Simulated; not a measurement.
# Simulated STM of Al(100)-c(2x2)-Li, hollow site

Aim: Tersoff-Hamann images and vacuum spectra of Al(100)-c(2x2)-Li, hollow site.

Program: an electronic-structure code. Level of theory: plane-wave DFT, PBEsol, built-in PAW, in the first sound run; inputs show where later runs differ. Results are calculated unless marked as measured.

## Step 1: Starting point

The cell holds 9 atoms: 8 Al and 1 Li. Its edges and angles: a = 4.050 Å, b = 4.050 Å, c = 24.607 Å, α = 90.0°, β = 90.0°, γ = 90.0°. Vacuum lies along c.

## Step 2: Relaxing the slab

The structure is relaxed first, because levels and dipoles at a surface follow the positions of the outer atoms.

The input, input.yaml:

```yaml
crystal:
  lattice:
    - [4.05, 0.0, 0.0]
    - [0.0, 4.05, 0.0]
    - [0.0, 0.0, 24.6071484915]
  atoms:
    - { symbol: Al, position: [0.0, 0.5, 0.3454280777] }
    - { symbol: Al, position: [0.5, 0.0, 0.3454280777] }
    - { symbol: Al, position: [0.0, 0.0, 0.4277212373] }
    - { symbol: Al, position: [0.5, 0.5, 0.4277212373] }
    - { symbol: Al, position: [0.0, 0.5, 0.510014397] }
    - { symbol: Al, position: [0.5, 0.0, 0.510014397] }
    - { symbol: Al, position: [0.0, 0.0, 0.5923075567] }
    - { symbol: Al, position: [0.5, 0.5, 0.5923075567] }
    - { symbol: Li, position: [0.5, 0.0, 0.6545719223] }
kpoints:
  mp_grid: { grid: [7, 7, 1] }
hamiltonian:
  xc: pbesol
scf:
  occupations: { method: fermi_dirac, width: 0.1 }
  convergence: { dr2_threshold: 1.0e-08 }
efield:
  axis: 3
  dipole_correction: true
  ramp_position: 0.97
  ramp_width: 0.06
relax:
  f_tol: 0.015
  max_steps: 90
  constraints: [{ sites: [0, 1, 2, 3] }]
output:
  write_potential: true
  write_density: true
  volumetric_format: npy
```

The run is started by

```console
dft run input.yaml --threads 2 --pin off --max-ram 3072MiB --backend cpu --events-out ev --progress --plain --runs-dir out
```

Numbers of over 12 decimals in the logs are rounded to 6 here.

The program printed:

```text
Engine: dft, x86_64-unknown-linux-gnu
Pseudopotentials: kind: paw
Pseudopotential: Al, paw, valence charge 3, recommended cutoff 420 eV (normal), Al.paw
Pseudopotential: Li, paw, valence charge 3, recommended cutoff 420 eV (normal), Li.paw
Functional definition: PBEsol
  exchange = pbesol_x
  correlation = pbesol_c
Crystal: 9 atoms, lattice volume = 403.619 Å³
Basis set: ecut = 420 eV, 7915 PW (Γ), exchange–correlation on 60×60×360 points (8 copies of the dense FFT grid, shifted against one another)
Bands: 23, of which v1, the nominal top of the filled ones, is band 14 counted from 1 (13 counted from 0)
Symmetry: 8 space group operations
Space group: P4mm (ITA 99), of the structure as read, at distance tolerance 7.4e-5 Å
k-points: 10 of 49
Non-local potential: Al, projectors of the file, l = 0: 2, l = 1: 2, l = 2: 1
Non-local potential: Li, projectors of the file, l = 0: 3, l = 1: 2, l = 2: 1
PAW form: soft (Blöchl's): semilocal exchange-correlation on the pseudo side does not see the compensation charge
PAW frozen core: Al, regenerated for the run's functional, and the local potential with it (the file was generated under x = pbe(κ = 0.804, μ = 0.219515), c = pbe(β = 0.066725))
PAW one-centre angular grid: Al, 110 points (default); XC on 64 Gauss nodes
PAW one-centre angular grid: Li, 110 points (default); XC on 64 Gauss nodes
Initial density: superposition of atomic densities (neutral atoms: chi_scale 0, normalization atom), corrected by the library's trained network
Initial wavefunctions: pseudopotential atomic-orbital guess
Functional: x = pbesol(κ = 0.804, μ = 0.123457), c = pbesol(β = 0.046)
SCF iter   1: F=—  HF=-4397.381909 eV  |F-HF|=—  |Δ(HF+E_count)|=         —  Δρ=1.27e-3  dr2=2.81e-2  ethr=1.77e-3  p=0.141 e·Å  D=6.33e-2 V/Å  ΔV_dip=-1.56 eV  dr2_dipole=6.54e-3  V_vac-E_F(+/−)=2.64/4.20 eV  ⟨swp⟩=9.6  Hψ=1628  notcnv=0
efield: sawtooth ramp at fractional position 0.9700 (set: `efield.ramp_position`, or a place that a band, a saddle search or an elastic batch's reference lends), width 0.0600; the density the first Hamiltonian is built on has a dipole p = 0.141 e·Å; the dipole correction subtracts the counter field D = 6.33e-2 V/Å, which shifts the + side's vacuum level by -1.56 eV against the − side's; the planar-averaged density in the ramp window peaks in size at 1.7e-5 e/Å³
preconditioner: auto → LDOS  [metal: Δε(μ)=0.018 eV  Ē_g=6.182 eV  σ=0.100 eV  W_gap=0.05  n_scr=40 (ndim 8)  ℏωp=9.2 eV  f_vac=0.523  D(μ)=4.68/eV (n_scr^D=10)  β→1.0]
SCF iter   2: F=—  HF=-4397.381567 eV  |F-HF|=—  |Δ(HF+E_count)|=   3.42e-4  Δρ=4.53e-4  dr2=1.51e-3  ethr=1.04e-4  p=0.180 e·Å  D=8.08e-2 V/Å  ΔV_dip=-1.99 eV  dr2_dipole=1.05e-4  V_vac-E_F(+/−)=2.32/4.31 eV  ⟨swp⟩=2.8  Hψ=494  notcnv=0
SCF iter   3: F=—  HF=-4397.381715 eV  |F-HF|=—  |Δ(HF+E_count)|=   1.48e-4  Δρ=1.25e-4  dr2=3.05e-4  ethr=5.59e-6  p=0.184 e·Å  D=8.26e-2 V/Å  ΔV_dip=-2.03 eV  dr2_dipole=5.29e-6  V_vac-E_F(+/−)=2.30/4.33 eV  ⟨swp⟩=2.2  Hψ=425  notcnv=0
SCF iter   4: F=—  HF=-4397.381688 eV  |F-HF|=—  |Δ(HF+E_count)|=   2.75e-5  Δρ=3.74e-5  dr2=2.53e-5  ethr=1.13e-6  p=0.184 e·Å  D=8.27e-2 V/Å  ΔV_dip=-2.03 eV  dr2_dipole=2.41e-6  V_vac-E_F(+/−)=2.29/4.32 eV  ⟨swp⟩=2.4  Hψ=327  notcnv=0
SCF iter   5: F=—  HF=-4397.381777 eV  |F-HF|=—  |Δ(HF+E_count)|=   8.89e-5  Δρ=8.71e-6  dr2=1.49e-6  ethr=9.37e-8  p=0.185 e·Å  D=8.30e-2 V/Å  ΔV_dip=-2.04 eV  dr2_dipole=1.15e-7  V_vac-E_F(+/−)=2.28/4.32 eV  ⟨swp⟩=2.8  Hψ=380  notcnv=0
SCF iter   6: F=—  HF=-4397.381806 eV  |F-HF|=—  |Δ(HF+E_count)|=   2.95e-5  Δρ=1.63e-6  dr2=3.92e-8  ethr=5.50e-9  p=0.185 e·Å  D=8.31e-2 V/Å  ΔV_dip=-2.04 eV  dr2_dipole=3.28e-9  V_vac-E_F(+/−)=2.28/4.32 eV  ⟨swp⟩=2.6  Hψ=348  notcnv=0
SCF iter   7: F=-4397.381806 eV  HF=-4397.381806 eV  |F-HF|=9.37e-11  |Δ(HF+E_count)|=   2.97e-8  Δρ=4.31e-7  dr2=4.88e-9  ethr=3.70e-11  p=0.185 e·Å  D=8.31e-2 V/Å  ΔV_dip=-2.04 eV  dr2_dipole=1.76e-9  V_vac-E_F(+/−)=2.28/4.32 eV  ⟨swp⟩=9.9  Hψ=1488  notcnv=0
SCF 1 converged in 7 iterations: F = -4397.381806 eV  dr2 = 4.88e-9
  greatest PAW one-centre occupation: 1.000 electrons in one spin orbital (limit 2), on the Li atom at site 8 (counted from 0), in its partial waves of l = 0
relax step   1: F+E_penalty+E_count = -4397.38180616 eV  Δ(F+E_penalty+E_count) = +0.000e0 eV  max|allowed force component| = 9.426e-1 eV/Å  Δτ_max = 0.0000 Å  (7 SCF iters, accepted)
Initial density: handed on by an earlier stage of this run
Initial wavefunctions: those handed on with the density
iter 1 solved again at ethr=1.32e-3 eV; its pass at ethr=3.10e-3 eV (dr2=3.56e-1 eV) is discarded
SCF iter   1: F=—  HF=-4397.533539 eV  |F-HF|=—  |Δ(HF+E_count)|=         —  Δρ=2.36e-3  dr2=2.60e-1  ethr=1.32e-3  p=0.185 e·Å  D=8.31e-2 V/Å  ΔV_dip=-2.04 eV  dr2_dipole=9.05e-2  V_vac-E_F(+/−)=2.24/4.29 eV  ⟨swp⟩=1.0  Hψ=1046  notcnv=0
efield: sawtooth ramp at fractional position 0.9700 (set: `efield.ramp_position`, or a place that a band, a saddle search or an elastic batch's reference lends), width 0.0600; the density the first Hamiltonian is built on has a dipole p = 0.185 e·Å; the dipole correction subtracts the counter field D = 8.31e-2 V/Å, which shifts the + side's vacuum level by -2.04 eV against the − side's; the planar-averaged density in the ramp window peaks in size at 6.0e-7 e/Å³
preconditioner: auto → LDOS  [metal: Δε(μ)=0.045 eV  Ē_g=6.113 eV  σ=0.100 eV  W_gap=0.11  n_scr=40 (ndim 8)  ℏωp=9.2 eV  f_vac=0.513  D(μ)=4.93/eV (n_scr^D=10)  β→1.0]
SCF iter   2: F=—  HF=-4397.517993 eV  |F-HF|=—  |Δ(HF+E_count)|=   1.55e-2  Δρ=8.44e-4  dr2=8.60e-3  ethr=9.62e-4  p=0.195 e·Å  D=8.75e-2 V/Å  ΔV_dip=-2.15 eV  dr2_dipole=9.74e-4  V_vac-E_F(+/−)=2.17/4.32 eV  ⟨swp⟩=2.1  Hψ=288  notcnv=0
SCF iter   3: F=—  HF=-4397.517325 eV  |F-HF|=—  |Δ(HF+E_count)|=   6.67e-4  Δρ=2.95e-4  dr2=2.56e-3  ethr=3.19e-5  p=0.198 e·Å  D=8.89e-2 V/Å  ΔV_dip=-2.19 eV  dr2_dipole=9.57e-4  V_vac-E_F(+/−)=2.14/4.33 eV  ⟨swp⟩=2.3  Hψ=458  notcnv=0
SCF iter   4: F=—  HF=-4397.517288 eV  |F-HF|=—  |Δ(HF+E_count)|=   3.76e-5  Δρ=4.18e-5  dr2=2.63e-5  ethr=9.50e-6  p=0.201 e·Å  D=9.00e-2 V/Å  ΔV_dip=-2.21 eV  dr2_dipole=7.48e-6  V_vac-E_F(+/−)=2.11/4.33 eV  ⟨swp⟩=2.1  Hψ=295  notcnv=0
SCF iter   5: F=—  HF=-4397.517410 eV  |F-HF|=—  |Δ(HF+E_count)|=   1.22e-4  Δρ=1.49e-5  dr2=7.92e-6  ethr=9.76e-8  p=0.202 e·Å  D=9.06e-2 V/Å  ΔV_dip=-2.23 eV  dr2_dipole=1.79e-6  V_vac-E_F(+/−)=2.10/4.33 eV  ⟨swp⟩=2.4  Hψ=401  notcnv=0
[...]
SCF iter   4: F=—  HF=-4397.533978 eV  |F-HF|=—  |Δ(HF+E_count)|=   6.62e-5  Δρ=2.77e-5  dr2=1.27e-5  ethr=7.75e-7  p=0.191 e·Å  D=8.56e-2 V/Å  ΔV_dip=-2.11 eV  dr2_dipole=5.89e-7  V_vac-E_F(+/−)=2.22/4.32 eV  ⟨swp⟩=2.6  Hψ=367  notcnv=0
SCF iter   5: F=—  HF=-4397.534076 eV  |F-HF|=—  |Δ(HF+E_count)|=   9.74e-5  Δρ=6.19e-6  dr2=1.27e-6  ethr=4.72e-8  p=0.191 e·Å  D=8.56e-2 V/Å  ΔV_dip=-2.11 eV  dr2_dipole=6.96e-7  V_vac-E_F(+/−)=2.22/4.32 eV  ⟨swp⟩=2.4  Hψ=324  notcnv=0
SCF iter   6: F=—  HF=-4397.534106 eV  |F-HF|=—  |Δ(HF+E_count)|=   3.08e-5  Δρ=1.89e-6  dr2=2.71e-7  ethr=4.72e-9  p=0.191 e·Å  D=8.56e-2 V/Å  ΔV_dip=-2.11 eV  dr2_dipole=1.84e-7  V_vac-E_F(+/−)=2.22/4.32 eV  ⟨swp⟩=2.1  Hψ=310  notcnv=0
SCF iter   7: F=—  HF=-4397.534106 eV  |F-HF|=—  |Δ(HF+E_count)|=   3.92e-8  Δρ=8.12e-7  dr2=4.47e-8  ethr=1.00e-9  p=0.191 e·Å  D=8.57e-2 V/Å  ΔV_dip=-2.11 eV  dr2_dipole=2.75e-8  V_vac-E_F(+/−)=2.21/4.32 eV  ⟨swp⟩=2.1  Hψ=296  notcnv=0
SCF iter   8: F=-4397.534106 eV  HF=-4397.534106 eV  |F-HF|=2.24e-10  |Δ(HF+E_count)|=   1.43e-8  Δρ=3.58e-7  dr2=1.86e-9  ethr=3.70e-11  p=0.191 e·Å  D=8.57e-2 V/Å  ΔV_dip=-2.11 eV  dr2_dipole=9.17e-10  V_vac-E_F(+/−)=2.21/4.32 eV  ⟨swp⟩=10.2  Hψ=1414  notcnv=0
SCF 3 converged in 8 iterations: F = -4397.534106 eV  dr2 = 1.86e-9
relax step   3: F+E_penalty+E_count = -4397.53410636 eV  Δ(F+E_penalty+E_count) = -1.666e-2 eV  max|allowed force component| = 2.052e-2 eV/Å  Δτ_max = 0.1643 Å  (8 SCF iters, accepted)
SCF iter   1: F=—  HF=-4397.534239 eV  |F-HF|=—  |Δ(HF+E_count)|=         —  Δρ=1.46e-4  dr2=1.72e-3  ethr=2.55e-5  p=0.191 e·Å  D=8.57e-2 V/Å  ΔV_dip=-2.11 eV  dr2_dipole=5.18e-4  V_vac-E_F(+/−)=2.21/4.32 eV  ⟨swp⟩=2.0  Hψ=593  notcnv=0
efield: sawtooth ramp at fractional position 0.9700 (set: `efield.ramp_position`, or a place that a band, a saddle search or an elastic batch's reference lends), width 0.0600; the density the first Hamiltonian is built on has a dipole p = 0.191 e·Å; the dipole correction subtracts the counter field D = 8.57e-2 V/Å, which shifts the + side's vacuum level by -2.11 eV against the − side's; the planar-averaged density in the ramp window peaks in size at 2.8e-6 e/Å³
preconditioner: auto → LDOS  [metal: Δε(μ)=0.116 eV  Ē_g=6.067 eV  σ=0.100 eV  W_gap=0.27  n_scr=40 (ndim 8)  ℏωp=9.2 eV  f_vac=0.506  D(μ)=4.83/eV (n_scr^D=10)  β→1.0]
SCF iter   2: F=—  HF=-4397.534134 eV  |F-HF|=—  |Δ(HF+E_count)|=   1.06e-4  Δρ=4.28e-5  dr2=3.11e-5  ethr=6.39e-6  p=0.191 e·Å  D=8.55e-2 V/Å  ΔV_dip=-2.10 eV  dr2_dipole=1.07e-6  V_vac-E_F(+/−)=2.22/4.32 eV  ⟨swp⟩=1.0  Hψ=310  notcnv=0
SCF iter   3: F=—  HF=-4397.534232 eV  |F-HF|=—  |Δ(HF+E_count)|=   9.83e-5  Δρ=1.21e-5  dr2=3.40e-6  ethr=1.15e-7  p=0.191 e·Å  D=8.56e-2 V/Å  ΔV_dip=-2.11 eV  dr2_dipole=1.09e-7  V_vac-E_F(+/−)=2.21/4.32 eV  ⟨swp⟩=2.1  Hψ=363  notcnv=0
SCF iter   4: F=—  HF=-4397.534259 eV  |F-HF|=—  |Δ(HF+E_count)|=   2.74e-5  Δρ=2.89e-6  dr2=6.39e-7  ethr=1.26e-8  p=0.191 e·Å  D=8.57e-2 V/Å  ΔV_dip=-2.11 eV  dr2_dipole=3.76e-7  V_vac-E_F(+/−)=2.21/4.32 eV  ⟨swp⟩=2.7  Hψ=332  notcnv=0
SCF iter   5: F=—  HF=-4397.534260 eV  |F-HF|=—  |Δ(HF+E_count)|=   1.08e-7  Δρ=1.74e-6  dr2=1.84e-7  ethr=2.37e-9  p=0.191 e·Å  D=8.57e-2 V/Å  ΔV_dip=-2.11 eV  dr2_dipole=6.08e-8  V_vac-E_F(+/−)=2.21/4.32 eV  ⟨swp⟩=1.9  Hψ=259  notcnv=0
SCF iter   6: F=-4397.534260 eV  HF=-4397.534260 eV  |F-HF|=1.01e-9  |Δ(HF+E_count)|=   4.09e-8  Δρ=4.59e-7  dr2=7.12e-9  ethr=3.70e-11  p=0.191 e·Å  D=8.58e-2 V/Å  ΔV_dip=-2.11 eV  dr2_dipole=3.79e-9  V_vac-E_F(+/−)=2.21/4.32 eV  ⟨swp⟩=8.2  Hψ=1554  notcnv=0
SCF 4 converged in 6 iterations: F = -4397.534260 eV  dr2 = 7.12e-9
relax step   4: F+E_penalty+E_count = -4397.53425957 eV  Δ(F+E_penalty+E_count) = -1.532e-4 eV  max|allowed force component| = 4.720e-3 eV/Å  Δτ_max = 0.0080 Å  (6 SCF iters, accepted)
NSCF: frozen V_eff on 10 k-points
the search or the solves at the SCF's close may have found levels that the self-consistency loop had missed (the run counts none). By its estimate they hold under 1e-12 electrons; where the run keeps them, the occupations were computed again with them
the band table was solved once a step of the walk had ended and its energy, with any forces and stress, was formed, with the checks that follow a solve (1604 applications of the Hamiltonian). They found nothing against the state; the energy, forces and stress were not computed again (output.eigenvalues in the input reference)
WARN: The output density's exchange-correlation potential varies sharply where the density is thin. Do not read a vacuum level from v_tot or v_xc, or from such a field of the output density. On a cell that repeats whose density bears no net charge and no dipole along the vacuum's axis use v_es (v_loc + v_h of the components); under efield.dipole_correction with no amplitude use v_es + v_field, which holds any externa [...]
SCF converged after 6 iterations
Free energy (F): -4397.534260 eV
Harris-Foulkes:  -4397.534260 eV  (|F-HF|=1.01e-9)
Internal energy: -4397.377463 eV  (E = F + TS)
E sigma→0 (E₀):  -4397.455861 eV
Entropy (-TS):   -0.156797 eV (-17.422 meV/atom)
Fermi energy:    0.641493 eV
Dipole field:    D = 0.085846 V/Å  (p = 0.191482 e·Å, saw-weighted, corrected)
Work function:   Φ+ = 2.2087 eV   Φ− = 4.3212 eV
Levels:          The Fermi level and band energies are counted from a zero that moves with the ramp; work functions are not
--- Per-component energies (eV) ---
  E_band       = -176.758148
  E_kinetic    = 195.167870
  E_local      = -6423.248804  (includes V_loc(G=0)·N_el)
  E_nonlocal   = 50.924951
  E_hartree    = 3139.764733
  E_xc         = -319.919015
  E_vxc        = -239.259259  (∫ρ·V_xc dr)
  E_paw        = -3656.969882  (= ΣΔE_a)
  E_vpaw       = -40.371637  (= ΣTr[D̂ρ^β])
  E_aug_tail   = -0.000004  (compensation charges beyond the density's cutoff)
  E_efield     = 0.008219  (sawtooth field / dipole correction)
  E_vefield    = 0.503765  (∫n·V_field dr)
  E_ewald      = 2616.741358
  E_core_change = 0.153112  (= ΣΔE_core)
  E_smearing   = -0.156797  (= −TS)
  E_closure    = -0.000000  (closes the sum)
  Σ components = -4397.534260   (vs F -4397.534260, Δ=0.00e0)
--- Forces (eV/Å), atoms counted from 1 ---
  atom   1  Al     0.00000000     0.00000000    -0.04263997
  atom   2  Al     0.00000000     0.00000000    -0.02193383
  atom   3  Al     0.00000000     0.00000000     0.03478359
  atom   4  Al    -0.00000000     0.00000000     0.03478359
  atom   5  Al     0.00000000     0.00000000     0.00083027
  atom   6  Al     0.00000000     0.00000000    -0.00472034
  atom   7  Al    -0.00000000     0.00000000    -0.00048326
  atom   8  Al     0.00000000     0.00000000    -0.00048326
  atom   9  Li    -0.00000000     0.00000000    -0.00018316
  max |Σ_I F_I| component: 4.64e-5 eV/Å
--- Band table (eV; the first three rows and the last of 10) ---
  k-point 0: bands = [... 10 lower, -0.5292, -0.5144, 0.5510, 0.8222, 0.8537, 1.2978, 1.2978, 2.2120, ... 5 higher]
  k-point 1: bands = [... 10 lower, -0.3355, -0.2925, 0.7489, 0.9505, 1.4651, 1.5598, 2.0376, 2.3788, ... 5 higher]
  k-point 2: bands = [... 10 lower, 0.0228, 0.1392, 0.3852, 1.2707, 1.4654, 1.9639, 2.3852, 2.4592, ... 5 higher]
  k-point 9: bands = [... 10 lower, -2.2195, -2.1179, -1.1767, -0.5803, 0.1616, 0.5377, 0.9572, 2.0574, ... 5 higher]
--- Relaxed structure (4 steps of the walk, 4 accepted, 0 SCFs on fresh bases) ---
  F+E_penalty+E_count = -4397.53425957 eV   max|allowed force component| = 4.720e-3 eV/Å
  atoms:
    - { symbol: Al, position: [0.0, 0.5, 0.345428] }
    - { symbol: Al, position: [0.5, 0.0, 0.345428] }
    - { symbol: Al, position: [0.0, 0.0, 0.4277212373] }
    - { symbol: Al, position: [0.5, 0.5, 0.4277212373] }
    - { symbol: Al, position: [0, 0.5, 0.511213] }
    - { symbol: Al, position: [0.5, 0.0, 0.510973] }
    - { symbol: Al, position: [0, 0.0, 0.592725] }
    - { symbol: Al, position: [0.5, 0.5, 0.592725] }
    - { symbol: Li, position: [0.5, 0.0, 0.669167] }
```

Wall time 5.3 s (2 threads of AMD EPYC 9R45, shared host); peak memory 0.61 GiB.

The steps of the relaxation:

```
step  energy less that of the first step (eV)  largest force component (eV/Å)
   1                                   0.0000                          0.9426
   2                                  -0.1356                          0.2429
   3                                  -0.1523                          0.0205
   4                                  -0.1525                          0.0047
```

The run keeps the 8 symmetry operations that it works with, so distortions that break them were not tested.

The atoms that moved most (Å):

```
atom     dx     dy     dz  length
 Li9  0.000  0.000  0.359   0.359
 Al5  0.000  0.000  0.030   0.030
 Al6  0.000  0.000  0.024   0.024
 Al8  0.000  0.000  0.010   0.010
 Al7  0.000  0.000  0.010   0.010
```

Final coordinates:

```cif
data_structure
_symmetry_space_group_name_H-M 'P 1'
_symmetry_Int_Tables_number 1
_cell_length_a 4.0500
_cell_length_b 4.0500
_cell_length_c 24.6071
_cell_angle_alpha 90.000
_cell_angle_beta 90.000
_cell_angle_gamma 90.000
_cell_volume 403.62
loop_
_atom_site_label
_atom_site_type_symbol
_atom_site_fract_x
_atom_site_fract_y
_atom_site_fract_z
_atom_site_occupancy
Al1 Al 0.00000 0.50000 0.34543 1
Al2 Al 0.50000 0.00000 0.34543 1
Al3 Al 0.00000 0.00000 0.42772 1
Al4 Al 0.50000 0.50000 0.42772 1
Al5 Al 0.00000 0.50000 0.51121 1
Al6 Al 0.50000 0.00000 0.51097 1
Al7 Al 0.00000 0.00000 0.59272 1
Al8 Al 0.50000 0.50000 0.59272 1
Li9 Li 0.50000 0.00000 0.66917 1
```

This step gave:

- energy at zero smearing: -4397.4559 eV
- work function, upper face: 2.209 eV
- work function, lower face: 4.321 eV
- dipole along the normal: 0.1915 e·Å
- step between the vacuum levels: -2.113 eV

The relaxation took 4 steps and lowered the energy by 0.15 eV; the largest force on the free atoms ends at 0.0047 eV/Å.

The work function of the upper face is 2.21 eV.

(Continued in part 2 of 4.)

[Logs are printed without paths, hosts, clocks, repeated set-up lines and the standing remarks that a program may print on its own settings, such as how far it seeks lower states.]

[Hosts, paths, dates, database ids (printed as entryN), source tags and the programs' standing remarks are cut or masked in the printed files.]
